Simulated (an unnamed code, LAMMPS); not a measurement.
# Glassy 52SiO2-22K2O-22Na2O-4BeO (mol %) (80 atoms) in motion, part 2 of 3

Wanted: a short trajectory of glassy 52SiO2-22K2O-22Na2O-4BeO (mol %) (80 atoms) with its pair distributions.

unnamed code; Kohn-Sham DFT, PBE, PAW (set soft_2), plane waves.

The cell: 14 Si, 12 K, 12 Na, 1 Be and 41 O. The quench rate of 200 K/ps far exceeds what a furnace or splat quench reaches. The network of bonds at the start is that of the classical potential that made the cell. The Brillouin zone is sampled at Γ only, in a cell whose shortest periodic width is 11 Å.

So far: The structure; Making the structure; Dynamics started at 300 K.

### Step 3. Dynamics started at 300 K (continued)

Rows from the run:

```tsv
time (fs)	T (K)	potential (meV/atom)	conserved (meV/atom)
0.0	300	0.0	0.00
16.0	488	-24.6	-0.08
33.0	483	-26.7	-0.06
49.0	583	-45.1	-0.11
66.0	497	-40.2	-0.10
82.0	455	-39.0	-0.10
98.0	434	-39.7	-0.12
115.0	470	-48.1	-0.13
131.0	444	-49.1	-0.14
148.0	436	-52.6	-0.14
164.0	385	-50.2	-0.14
180.0	420	-58.3	-0.16
197.0	320	-49.2	-0.15
213.0	345	-54.8	-0.17
230.0	323	-54.4	-0.18
246.0	348	-59.6	-0.17
```

Mean square displacement from the first frame to the last: Si 0.073 Å², K 0.55 Å², Na 0.23 Å², Be 0.0046 Å², O 0.18 Å².

Mean square displacement against time lag:

```tsv
time lag (fs)	Be (Å²)	K (Å²)	Na (Å²)	O (Å²)	Si (Å²)
1.0	6.9e-5	2.7e-5	5.1e-5	6.2e-5	4.4e-5
6.0	0.00240	9.9e-4	0.00184	0.00215	0.00150
11.0	0.00728	0.00333	0.00614	0.00666	0.00453
16.0	0.0130	0.00704	0.0128	0.0125	0.00811
21.0	0.0181	0.0121	0.0217	0.0187	0.0113
26.0	0.0218	0.0183	0.0324	0.0247	0.0137
31.0	0.0243	0.0258	0.0445	0.0308	0.0154
36.0	0.0263	0.0343	0.0578	0.0372	0.0168
41.0	0.0286	0.0438	0.0717	0.0438	0.0183
46.0	0.0316	0.0542	0.0859	0.0503	0.0199
51.0	0.0348	0.0653	0.100	0.0564	0.0216
56.0	0.0377	0.0771	0.114	0.0618	0.0233
62.0	0.0398	0.0919	0.130	0.0676	0.0257
67.0	0.0407	0.105	0.142	0.0725	0.0282
72.0	0.0417	0.118	0.153	0.0778	0.0311
77.0	0.0434	0.131	0.162	0.0834	0.0343
82.0	0.0461	0.145	0.171	0.0890	0.0373
87.0	0.0497	0.158	0.178	0.0940	0.0397
92.0	0.0536	0.172	0.184	0.0983	0.0415
97.0	0.0569	0.186	0.189	0.102	0.0431
102.0	0.0589	0.200	0.193	0.106	0.0447
107.0	0.0595	0.214	0.197	0.110	0.0467
112.0	0.0598	0.228	0.199	0.115	0.0489
117.0	0.0608	0.242	0.201	0.120	0.0512
123.0	0.0639	0.260	0.203	0.126	0.0537
```

Over the second half of 246 fs the temperature averages 374 K, falling from about 438 to 319 K (means over the first and last quarter of that half). The conserved energy stays within 0.18 meV/atom, peak to peak. From first frame to last K has the largest mean square displacement, 0.55 Å² at the end; the farthest move is 1.86 Å. The mean temperature of 374 K lies well off the 300 K of the input, so the thermostat hasn't yet brought the run to equilibrium. The count of bonds goes from 199 in the first frame to 191 in the last, by one set of cutoffs: 23 pairs passed out of them and 15 came within. The run spans 0.25 ps, too short for its means to be equilibrium values.

### Step 4. Local order late in the run

The g(r) is a mean over the second half; what follows it is taken at the last frame.

Density 2.54 g/cm³, 14.76 Å³ an atom.

Mean of 14 frames. g(r), total and by pair (bins of 0.2 Å):

```tsv
r (Å)	total	O-O	O-Si	O-K	O-Na	O-Be	Si-Si
1.40	0.04	0.00	0.00	0.00	0.00	3.38	0.00
1.60	2.75	0.00	14.57	0.00	0.00	10.77	0.00
1.80	0.42	0.00	2.33	0.00	0.00	0.28	0.00
2.00	0.04	0.00	0.00	0.00	0.26	0.00	0.00
2.20	0.48	0.00	0.00	0.00	3.13	0.00	0.00
2.40	0.65	0.17	0.00	0.58	3.29	0.00	0.00
2.60	1.76	3.76	0.00	3.33	1.31	0.12	0.00
2.80	1.44	2.81	0.00	2.50	0.74	1.23	0.00
3.00	0.78	0.28	0.02	1.38	0.59	1.03	1.73
3.20	1.03	0.51	0.13	1.15	0.91	0.33	4.74
3.40	0.86	0.52	0.36	0.63	0.63	0.00	0.68
3.60	0.94	0.77	0.74	0.84	0.58	1.37	0.00
3.80	0.98	0.76	1.18	0.76	0.66	1.88	0.00
4.00	1.09	0.79	1.77	0.92	0.92	2.75	0.00
4.20	0.96	0.85	1.77	0.77	0.97	1.36	0.02
4.40	0.94	1.00	1.07	0.85	1.16	0.25	0.63
4.60	1.03	1.04	0.89	1.18	1.45	0.54	1.16
4.80	1.04	1.01	0.98	1.35	1.38	1.10	1.42
5.00	1.02	1.33	0.94	1.14	0.96	1.31	0.82
5.20	0.97	1.23	0.81	1.12	1.06	0.27	0.93
```

Bonds by pair of elements; cutoffs follow the first minimum of g(r), held within bounds set by covalent radii, and pairs that aren't listed don't count as bonded:

```tsv
pair A-B	cutoff (Å)	bonds	mean length (Å)	spread (Å)	shortest (Å)	B about A	A about B
O-Si	2.16	56	1.65	0.049	1.56	1.37	4
O-K	3.48	79	2.86	0.269	2.41	1.93	6.58
O-Na	2.98	53	2.42	0.217	2.05	1.29	4.42
O-Be	2.08	3	1.52	0.062	1.47	0.073	3
```

How many atoms have how many bonded neighbours:

```tsv
element	mean	3	4	5	6	7	8
Be	3	1	0	0	0	0	0
K	6.58	0	0	2	3	5	2
Na	4.42	2	3	7	0	0	0
O	4.66	4	16	11	10	0	0
Si	4	0	14	0	0	0	0
```

Bond angles, per cent of each kind in bins of 5°:

```tsv
angle (°)	O-K-O	K-O-Si	K-O-Na	O-Na-O	O-Si-O
45–50	3.1	0.0	0.0	0.0	0.0
50–55	6.2	0.0	0.0	0.0	0.0
55–60	6.2	0.0	2.1	1.1	0.0
60–65	2.6	0.0	8.4	2.1	0.0
65–70	0.4	1.0	8.4	6.4	0.0
70–75	2.6	1.0	10.5	6.4	0.0
75–80	6.2	4.9	10.5	5.3	0.0
80–85	5.3	4.9	9.5	8.5	0.0
85–90	5.3	8.7	6.3	7.4	0.0
90–95	11.5	16.5	8.4	5.3	1.2
95–100	8.4	14.6	1.1	6.4	4.8
100–105	4.0	10.7	5.3	6.4	13.1
105–110	4.9	3.9	5.3	2.1	36.9
110–115	3.5	4.9	2.1	6.4	28.6
115–120	2.2	9.7	2.1	7.4	11.9
120–125	3.1	5.8	3.2	5.3	3.6
125–130	3.1	1.0	1.1	6.4	0.0
130–135	3.5	1.0	5.3	2.1	0.0
135–140	2.6	1.9	1.1	1.1	0.0
140–145	3.1	2.9	0.0	2.1	0.0
145–150	2.2	2.9	5.3	4.3	0.0
150–155	4.0	1.0	1.1	2.1	0.0
155–160	1.8	1.9	0.0	1.1	0.0
160–165	1.8	1.0	1.1	2.1	0.0
165–170	0.9	0.0	2.1	1.1	0.0
170–175	0.9	0.0	0.0	1.1	0.0
175–180	0.4	0.0	0.0	0.0	0.0
```

Bond angles (no mean is given where the spread exceeds 20°):

```tsv
angle	count	mean (°)	spread (°)
O-K-O	226	-	-
K-O-Si	103	-	-
K-O-Na	95	-	-
O-Na-O	94	-	-
O-Si-O	84	109	5.5
```

Oxygen atoms by the number of network formers (Si, P, Ge, B, Al, As, Ga) bound to them:

```tsv
network formers bound to O	O atoms	per cent
0	0	0
1	26	63.4
2	15	36.6
```

Network units: each former by its oxygen neighbours and how many of them bridge to another former:

```tsv
former	O neighbours	bridging O	atoms
Si	4	1	4
Si	4	2	5
Si	4	3	4
Si	4	4	1
```

Bond length by coordination (bonds to H left out):

```tsv
element	coordination	atoms	mean bond length (Å)
K	5	2	2.67
K	6	3	2.81
K	7	5	2.90
K	8	2	2.97
Na	3	2	2.30
Na	4	3	2.4
Na	5	7	2.45
O	3	4	2.07
O	4	16	2.25
O	5	11	2.40
O	6	10	2.51
```

Rings of the network by King's shortest-path rule, up to 12 atoms, one path for each pair of neighbours; H, halogens, alkali and alkaline-earth atoms are left out, and the last column divides by all other atoms, bonded or not:

```tsv
ring size (atoms)	rings	per network atom
10	1	0.018
```

Counting bonds as in the table, all Be atoms have 3, 42 % of K atoms have 7, 58 % of Na atoms have 5 and 39 % of O atoms have 4 bonded neighbours. Counting bonds to Si alone, not to Be, 37 % of the oxygens join two of these atoms and 63 % one. The commonest Si unit has 4 oxygens, 2 of them shared with other formers (5 of 14 atoms). All rings counted have 10 atoms.

### Step 5. Single point at the last frame

The last frame is solved again with fuller output, to read the electronic structure of a thermally displaced geometry.

Input file input.yaml:

```yaml
crystal:
  lattice:
    - [10.56897, 0.0, 0.0]
    - [0.0, 10.56897, 0.0]
    - [0.0, 0.0, 10.56897]
  atoms:
    - { symbol: Si, position: [0.96893, 0.2072, 0.73504] }
    - { symbol: Si, position: [0.87164, 0.34161, 0.9944] }
    - { symbol: Si, position: [0.82355, 0.20756, 0.4791] }
    - { symbol: Si, position: [0.0986, 0.66914, 0.47697] }
    - { symbol: Si, position: [0.56172, 0.94528, 0.75367] }
    - { symbol: Si, position: [0.38166, 0.28457, 0.23359] }
    - { symbol: Si, position: [0.41198, 0.16459, 0.62695] }
    - { symbol: Si, position: [0.33698, 0.53683, 0.36999] }
    - { symbol: Si, position: [0.7498, 0.92606, 0.51727] }
    - { symbol: Si, position: [0.40058, 0.76995, 0.16115] }
    - { symbol: Si, position: [0.47341, 0.68378, 0.88046] }
    - { symbol: Si, position: [0.67248, 0.81282, 0.24925] }
    - { symbol: Si, position: [0.1537, 0.90088, 0.04843] }
    - { symbol: Si, position: [0.73757, 0.56009, 0.82265] }
    - { symbol: K, position: [0.10592, 0.56472, 0.88367] }
    - { symbol: K, position: [0.63017, 0.11848, 0.16061] }
    - { symbol: K, position: [0.66099, 0.25656, 0.79883] }
    - { symbol: K, position: [0.87513, 0.6825, 0.06432] }
    - { symbol: K, position: [0.69279, 0.55371, 0.41908] }
    - { symbol: K, position: [0.25405, 0.84554, 0.74175] }
    - { symbol: K, position: [0.03769, 0.44006, 0.27048] }
    - { symbol: K, position: [0.84849, 0.00275, 0.95675] }
    - { symbol: K, position: [0.08348, 0.00367, 0.51519] }
    - { symbol: K, position: [0.13014, 0.20738, 0.07393] }
    - { symbol: K, position: [0.4412, 0.80231, 0.47662] }
    - { symbol: K, position: [0.6125, 0.45404, 0.1387] }
    - { symbol: Na, position: [0.86179, 0.67735, 0.60378] }
    - { symbol: Na, position: [0.9018, 0.43442, 0.60634] }
    - { symbol: Na, position: [0.48583, 0.45817, 0.6585] }
    - { symbol: Na, position: [0.23742, 0.98782, 0.30278] }
    - { symbol: Na, position: [0.90511, 0.11227, 0.23756] }
    - { symbol: Na, position: [0.42232, 0.07253, 0.99263] }
    - { symbol: Na, position: [0.20894, 0.4571, 0.6373] }
    - { symbol: Na, position: [0.17456, 0.25966, 0.4502] }
    - { symbol: Na, position: [0.3956, 0.40334, 0.92641] }
    - { symbol: Na, position: [0.98418, 0.84339, 0.75963] }
    - { symbol: Na, position: [0.95435, 0.81773, 0.31012] }
    - { symbol: Na, position: [0.20831, 0.15276, 0.78389] }
    - { symbol: Be, position: [0.57946, 0.25936, 0.42815] }
    - { symbol: O, position: [0.21819, 0.00549, 0.95976] }
    - { symbol: O, position: [0.49311, 0.80611, 0.789] }
    - { symbol: O, position: [0.67157, 0.83304, 0.41511] }
    - { symbol: O, position: [0.44281, 0.01297, 0.6781] }
    - { symbol: O, position: [0.51164, 0.27408, 0.30722] }
    - { symbol: O, position: [0.27461, 0.18606, 0.27829] }
    - { symbol: O, position: [0.75897, 0.06733, 0.4555] }
    - { symbol: O, position: [0.84803, 0.22929, 0.63666] }
    - { symbol: O, position: [0.4154, 0.2805, 0.08299] }
    - { symbol: O, position: [0.95722, 0.62324, 0.41812] }
    - { symbol: O, position: [0.15189, 0.80178, 0.41442] }
    - { symbol: O, position: [0.09212, 0.6651, 0.63292] }
    - { symbol: O, position: [0.88743, 0.86693, 0.53985] }
    - { symbol: O, position: [0.60614, 0.02599, 0.87839] }
    - { symbol: O, position: [0.76254, 0.44084, 0.93806] }
    - { symbol: O, position: [0.53499, 0.21533, 0.55256] }
    - { symbol: O, position: [0.77009, 0.92172, 0.19326] }
    - { symbol: O, position: [0.45315, 0.52674, 0.46901] }
    - { symbol: O, position: [0.38997, 0.58331, 0.81252] }
    - { symbol: O, position: [0.69738, 0.66937, 0.22224] }
    - { symbol: O, position: [0.99951, 0.42649, 0.03849] }
    - { symbol: O, position: [0.20013, 0.54391, 0.43877] }
    - { symbol: O, position: [0.61478, 0.61845, 0.90545] }
    - { symbol: O, position: [0.3658, 0.67336, 0.27352] }
    - { symbol: O, position: [0.69333, 0.50146, 0.68836] }
    - { symbol: O, position: [0.66437, 0.91473, 0.64871] }
    - { symbol: O, position: [0.90863, 0.23926, 0.87731] }
    - { symbol: O, position: [0.0834, 0.30407, 0.69662] }
    - { symbol: O, position: [0.08804, 0.79195, 0.95457] }
    - { symbol: O, position: [0.28068, 0.14098, 0.56122] }
    - { symbol: O, position: [0.72094, 0.31447, 0.43124] }
    - { symbol: O, position: [0.39675, 0.25521, 0.75641] }
    - { symbol: O, position: [0.42727, 0.70179, 0.02814] }
    - { symbol: O, position: [0.80582, 0.25867, 0.10494] }
    - { symbol: O, position: [0.26927, 0.84752, 0.14512] }
    - { symbol: O, position: [0.01179, 0.06102, 0.74676] }
    - { symbol: O, position: [0.31614, 0.42663, 0.26443] }
    - { symbol: O, position: [0.86048, 0.65234, 0.80497] }
    - { symbol: O, position: [0.52075, 0.85294, 0.21796] }
    - { symbol: O, position: [0.96149, 0.21912, 0.40853] }
    - { symbol: O, position: [0.0559, 0.96908, 0.15063] }
kpoints:
  mp_grid: { grid: [1, 1, 1] }
hamiltonian:
  xc: pbe
scf:
  occupations: { method: fixed }
output:
  forces: true
  stress: true
  populations: true
  dos:
    method: { smearing: { sigma: 0.15 } }
    de: 0.1
    projected: { site_lists: { Be: [Be], K: [K], Na: [Na], O: [O], Si: [Si] } }
  eigenvalues: true
  write_density: true
  write_potential: true
  volumetric_format: npy
```

Run with:

```
> dft run input.yaml --threads 4 --pin off --max-ram 8192MiB --backend cpu --events-out ev --progress --plain --runs-dir out
```

Numbers of over 12 decimals in the logs are rounded to 6 here.

The program printed:

```text
[...]
Crystal: 80 atoms, lattice volume = 1180.587 Å³
Basis set: ecut = 420 eV, 22983 PW (Γ), exchange–correlation on 144×144×144 points (8 copies of the dense FFT grid, shifted against one another)
Bands: 340, of which v1, the nominal top of the filled ones, is band 260 counted from 1 (259 counted from 0)
Symmetry: 1 space group operations
[...]
k-points: 1
[...]
SCF iter   1: F=—  HF=-68627.854942 eV  |F-HF|=—  |Δ(HF+E_count)|=         —  Δρ=1.62e-3  dr2=4.75e-2  ethr=1.77e-3  ⟨swp⟩=4.0  Hψ=1225  notcnv=0  defer=76
[...]
SCF iter   9: F=-68627.846486 eV  HF=-68627.846486 eV  |F-HF|=1.37e-8  |Δ(HF+E_count)|=   1.18e-7  Δρ=2.00e-6  dr2=4.17e-8  ethr=1.92e-11  ⟨swp⟩=21.0  Hψ=3069  notcnv=0
SCF 1 converged in 9 iterations: F = -68627.846486 eV  dr2 = 4.17e-8
[...]
SCF converged after 9 iterations
Free energy (F): -68627.846486 eV
[...]
Internal energy: -68627.846486 eV  (E = F + TS)
E sigma→0 (E₀):  -68627.846486 eV
Fermi energy:    4.397227 eV
[...]
--- Forces (eV/Å), atoms counted from 1 ---
  atom   1  Si     0.92315339    -0.69680753     0.19622068
  atom   2  Si     1.70203192     1.19075959     0.72331070
  atom   3  Si     0.73836578     1.06253360     0.02531777
  atom   4  Si    -0.93103479     0.77020773     0.16753709
  atom   5  Si    -1.22821526     1.25899432     2.26162119
  atom   6  Si    -1.63310091    -0.56272812    -0.78495237
  atom   7  Si     0.35089474     0.03893563     1.89362396
  atom   8  Si     2.36304579     1.78089729    -1.41159499
  atom   9  Si     0.69101736    -1.44581878    -0.13288295
  atom  10  Si    -0.92001609    -0.39055067     0.64544134
  atom  11  Si     2.27943014    -0.77872206     0.64618906
  atom  12  Si     0.79536722     2.43567653     1.00581875
  atom  13  Si    -1.69112739    -0.05734174    -0.72757577
  atom  14  Si     0.20665663    -0.06225296     0.59947411
[...]
atom  79  O     -0.73278093    -0.02187213     0.51022376
  atom  80  O      0.04713852    -0.23799819    -0.00646966
  max |Σ_I F_I| component: 4.76e-5 eV/Å
--- Stress (GPa, compression-positive) ---
        3.243037      -1.783873       0.175658
       -1.783872       1.396000       0.723931
        0.175660       0.723932       2.284466
  P = ⅓ Tr σ = 2.3078 GPa (23.078 kbar)
--- Band table (eV) ---
[...]
--- Löwdin populations: 80 sites ---
  site symbol       q [e]
     0     Si      2.4551
     1     Si      2.4813
     2     Si      2.4255
[...]
79      O      7.0161
  spilling = 0.009368 (of n_electrons = 520.000000)
```

Wall time 13 s (4 threads of AMD EPYC 7R43, shared host); peak memory 1.5 GiB.

The run gave:

- free energy: -68627.8465 eV
- free energy per atom: -857.8481 eV/atom
- SCF cycles: 9
- pressure: 2.308 GPa
- r.m.s. force component: 0.7199 eV/Å
- longest force: 3.278 eV/Å
- Fermi energy: 4.397 eV
- gap (highest filled to lowest empty level): 2.96 eV
- spilling of the projection: 0.009368

Neighbours are counted within 2.16 Å (O-Si), 3.48 Å (O-K), 2.98 Å (O-Na), 2.08 Å (O-Be), the cutoffs taken from the dynamics.

Length of the force by element and coordination:

```tsv
element	coordination	atoms	mean length of the force (eV/Å)	spread	least	most
Be	all	1	1.33	0	1.33	1.33
K	all	12	0.421	0.153	0.115	0.646
K	5	2	0.434	0.144	0.290	0.578
K	6	3	0.47	0.0938	0.346	0.573
K	7	5	0.443	0.147	0.232	0.646
K	8	2	0.283	0.168	0.115	0.450
Na	all	12	0.480	0.151	0.207	0.706
Na	3	2	0.604	0.0563	0.547	0.66
Na	4	3	0.539	0.102	0.397	0.632
Na	5	7	0.419	0.155	0.207	0.706
O	all	41	1.05	0.606	0.208	3.02
O	3	4	1.67	0.907	0.766	3.02
O	4	16	0.794	0.345	0.208	1.59
O	5	11	1.22	0.492	0.580	2.23
O	6	10	1.01	0.653	0.243	2.40
Si	all	14	1.88	0.734	0.637	3.28
```

Löwdin charges by element and coordination (they lack the spilled electrons, 0.061 e an atom on average):

```tsv
element	coordination	atoms	mean charge (e)	spread	least	most
Be	all	1	1.62	0	1.62	1.62
K	all	12	0.863	0.0086	0.848	0.878
K	5	2	0.856	0.0035	0.853	0.860
K	6	3	0.856	0.0076	0.848	0.866
K	7	5	0.865	0.0027	0.862	0.869
K	8	2	0.876	0.0018	0.874	0.878
Na	all	12	0.785	0.009	0.772	0.798
Na	3	2	0.790	0.0082	0.782	0.798
Na	4	3	0.786	0.0082	0.775	0.794
Na	5	7	0.783	0.0089	0.772	0.796
O	all	41	-0.941	0.0858	-1.08	-0.799
O	3	4	-0.815	0.0123	-0.829	-0.799
O	4	16	-0.914	0.0933	-1.08	-0.806
O	5	11	-0.971	0.0583	-1.03	-0.848
O	6	10	-1.00	0.0156	-1.03	-0.980
Si	all	14	1.58	0.0616	1.48	1.71
```

[end of part 2 of 3]

[Logs are printed without paths, hosts, clocks, repeated set-up lines and the standing remarks that a program may print on its own settings, such as how far it seeks lower states.]

[Hosts, paths, dates, database ids (printed as entryN), source tags and the programs' standing remarks are cut or masked in the printed files.]
